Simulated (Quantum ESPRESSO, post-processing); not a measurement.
# 1T-HfS2, 1 layer, rectangular cell: a series in strain along the first axis, part 2 of 2

What law, if any, do the results for 1T-HfS2, 1 layer, rectangular cell follow against strain along the first axis?

Quantum ESPRESSO 7.5; plane-wave DFT, PBE, GBRV ultrasoft pseudopotentials.

So far. Step 9 (Relaxing the ions, 3 %): The relaxation lowers the energy by 3 meV an atom.

## Step 10: Ground state, 3 %

m7.scf.in

```
&control
  prefix = 'm7.scf'
  outdir = './out'
  pseudo_dir = './pseudo'
  calculation = 'scf'
  tprnfor = .true.
/
&system
  ibrav = 0
  nat = 6
  ntyp = 2
  ecutwfc = 40
  ecutrho = 200
  occupations = 'smearing'
  smearing = 'fd'
  degauss = 0.002
  nbnd = 28
/
&electrons
  conv_thr = 1e-09
  mixing_beta = 0.4
  electron_maxstep = 120
  mixing_mode = 'plain'
/
ATOMIC_SPECIES
  S   32.0600  s_pbe_v1.4.uspp.F.UPF
  Hf  178.4900  hf_pbe_v1.uspp.F.UPF
CELL_PARAMETERS angstrom
  3.76434762187000 0.00000000000000 0.00000000000000
  0.00000000000000 6.32755467500000 0.00000000000000
  0.00000000000000 0.00000000000000 18.21215919100000
ATOMIC_POSITIONS crystal
  S   0.500000000000 0.164775342900 0.422167928500
  S   0.000000000000 0.664775353200 0.422167929300
  Hf  0.000000000000 0.000000000000 0.500000000000
  Hf  0.500000000000 0.500000000000 0.500000000000
  S   0.000000000000 0.335224646700 0.577832070700
  S   0.500000000000 0.835224657000 0.577832071500
K_POINTS automatic
  8 4 1 0 0 0
```

On the command line:

```bash
$ OMP_NUM_THREADS=1 mpirun -n 4 pw.x -nk 2 -in m7.scf.in > m7.scf.out
```

The job ended after 69 s (4 MPI ranks of Arm Neoverse V1, shared host; peak memory 1.2 GiB; 4.6 min of CPU time).

Numbers from this step:

```
free energy                          : -5646.6062 eV
Fermi energy                         : -1.636 eV
valence top, on the run's zero       : -2.243 eV
conduction bottom, on the run's zero : -0.8020 eV
gap by band count                    : 1.441 eV
```

## Step 11: Relaxation with pw.x, 4 %

m8.relax.in

```
&control
  prefix = 'm8.relax'
  outdir = './out'
  pseudo_dir = './pseudo'
  nstep = 40
  forc_conv_thr = 0.0003
  calculation = 'relax'
  tstress = .true.
/
&system
  ibrav = 0
  nat = 6
  ntyp = 2
  ecutwfc = 50
  ecutrho = 250
  occupations = 'smearing'
  smearing = 'fd'
  degauss = 0.002
/
&electrons
  conv_thr = 1e-09
  mixing_beta = 0.4
  electron_maxstep = 120
  mixing_mode = 'plain'
/
&ions
/
ATOMIC_SPECIES
  S   32.0600  s_pbe_v1.4.uspp.F.UPF
  Hf  178.4900  hf_pbe_v1.uspp.F.UPF
CELL_PARAMETERS angstrom
  3.80089468616000 0.00000000000000 0.00000000000000
  0.00000000000000 6.32755467500000 0.00000000000000
  0.00000000000000 0.00000000000000 18.21215919100000
ATOMIC_POSITIONS crystal
  S   0.500000000000 0.166642535900 0.420767098700
  S   0.000000000000 0.666642506000 0.420767099700
  Hf  0.000000000000 0.000000000000 0.500000000000
  Hf  0.500000000000 0.500000000000 0.500000000000
  S   0.000000000000 0.333357493900 0.579232900300
  S   0.500000000000 0.833357464000 0.579232901300
K_POINTS automatic
  8 4 1 0 0 0
```

On the command line:

```bash
$ OMP_NUM_THREADS=1 mpirun -n 4 pw.x -nk 2 -in m8.relax.in > m8.relax.out
```

Wall time 11 min (4 MPI ranks); peak memory 1.7 GiB; 43 min of CPU time.

Step by step:

```tsv
step	energy less that of the first step (eV)	largest force (eV/Å)
1	0.0000	0.3658
2	-0.0099	0.2912
3	-0.0182	0.2095
4	-0.0255	0.0893
5	-0.0271	0.0297
6	-0.0272	0.0248
7	-0.0272	0.0190
8	-0.0273	0.0102
9	-0.0273	0.0000
```

The atoms that moved most (Å):

```tsv
atom	dx	dy	dz	length
S6	0.000	0.016	-0.034	0.038
S1	0.000	-0.016	0.034	0.038
S2	0.000	-0.016	0.034	0.038
S5	0.000	0.016	-0.034	0.038
```

The relaxed structure:

```xyz
6
Lattice="3.8009 0.0000 0.0000 0.0000 6.3276 0.0000 0.0000 0.0000 18.2122" Properties=species:S:1:pos:R:3
S     1.9004    1.0380    7.6968
S     0.0000    4.2017    7.6968
Hf    0.0000    0.0000    9.1061
Hf    1.9004    3.1638    9.1061
S     0.0000    2.1258   10.5154
S     1.9004    5.2896   10.5154
```

The relaxation lowers the energy by 5 meV an atom.

Read from the output:

| Property | Result |
| --- | --- |
| free energy | -5646.5844 eV |
| Fermi energy | -1.594 eV |

## Step 12: SCF with pw.x, 4 %

m8.scf.in

```
&control
  prefix = 'm8.scf'
  outdir = './out'
  pseudo_dir = './pseudo'
  calculation = 'scf'
  tprnfor = .true.
/
&system
  ibrav = 0
  nat = 6
  ntyp = 2
  ecutwfc = 40
  ecutrho = 200
  occupations = 'smearing'
  smearing = 'fd'
  degauss = 0.002
  nbnd = 28
/
&electrons
  conv_thr = 1e-09
  mixing_beta = 0.4
  electron_maxstep = 120
  mixing_mode = 'plain'
/
ATOMIC_SPECIES
  S   32.0600  s_pbe_v1.4.uspp.F.UPF
  Hf  178.4900  hf_pbe_v1.uspp.F.UPF
CELL_PARAMETERS angstrom
  3.80089468616000 0.00000000000000 0.00000000000000
  0.00000000000000 6.32755467500000 0.00000000000000
  0.00000000000000 0.00000000000000 18.21215919100000
ATOMIC_POSITIONS crystal
  S   0.500000000000 0.164039067000 0.422619042400
  S   0.000000000000 0.664039052500 0.422619042400
  Hf  0.000000000000 0.000000000000 0.500000000000
  Hf  0.500000000000 0.500000000000 0.500000000000
  S   0.000000000000 0.335960947400 0.577380957600
  S   0.500000000000 0.835960932900 0.577380957600
K_POINTS automatic
  8 4 1 0 0 0
```

On the command line:

```bash
$ OMP_NUM_THREADS=1 mpirun -n 4 pw.x -nk 2 -in m8.scf.in > m8.scf.out
```

Run time: 67 s. Hardware: 4 MPI ranks; peak memory 1.2 GiB.

This step gave:

| Item | Value |
| --- | --- |
| free energy | -5646.5687 eV |
| Fermi energy | -1.546 eV |
| valence top, on the run's zero | -2.283 eV |
| conduction bottom, on the run's zero | -0.8167 eV |
| gap by band count | 1.466 eV |

## Step 13: The series side by side

The series in one table, energies over the lowest:

```tsv
strain along the first axis	energy (eV)	gap along the path (eV)	upper vacuum level over the valence top of the mesh (eV)	lower vacuum level over that top (eV)
-4 %	0.0963	0.9299	6.156	6.156
-3 %	0.0522	1.048	6.236	6.236
-2 %	0.0220	1.158	6.311	6.311
-1 %	0.0051	1.262	6.382	6.382
0 %	0.0000	1.354	6.446	6.446
1 %	0.0069	1.385	6.456	6.456
2 %	0.0246	1.413	6.463	6.463
3 %	0.0524	1.441	6.47	6.47
4 %	0.0903	1.466	6.476	6.476
```

## Step 14: A check by hand

A parabola through the energies within ±2 % has E = 58.01 eV × ε² +0.068 eV × ε; for the curvature, over A = 23.125 Å² this is 58.01 × 2/23.125 × 16.02 = 80 N/m.

## Step 15: Outcome

| Property | Result |
| --- | --- |
| in-plane stiffness along the strain | 80 N/m |
| gap along the path, at -4 % and at 4 % | 0.93, 1.47 eV |
| upper vacuum level over the valence top of the mesh, at -4 % and at 4 % | 6.16, 6.48 eV |
| lower vacuum level over that top, at -4 % and at 4 % | 6.16, 6.48 eV |

The series holds 9 members; in-plane stiffness along the strain: 80 N/m (PBE, GBRV ultrasoft). The energy is lowest near zero strain. From -4 % to 4 % the gap along the path rises from 0.93 to 1.47 eV. From -4 % to 4 % the upper vacuum level over the valence top of the mesh rises from 6.16 to 6.48 eV. From -4 % to 4 % the lower vacuum level over that top rises from 6.16 to 6.48 eV. Semilocal gaps are too small; the 1×1 cell can't ripple over many cells under compression as a free sheet would. No spin-orbit coupling.

[Logs are printed without paths, hosts, clocks, repeated set-up lines and the standing remarks that a program may print on its own settings, such as how far it seeks lower states.]

[Hosts, paths, dates, database ids (printed as entryN), source tags and the programs' standing remarks are cut or masked in the printed files.]

[Maps of the electrostatic potential energy from the unnamed code leave out the sawtooth potential of an applied field or a dipole correction, so their vacuum need not be flat; planar profiles and work functions include it.]
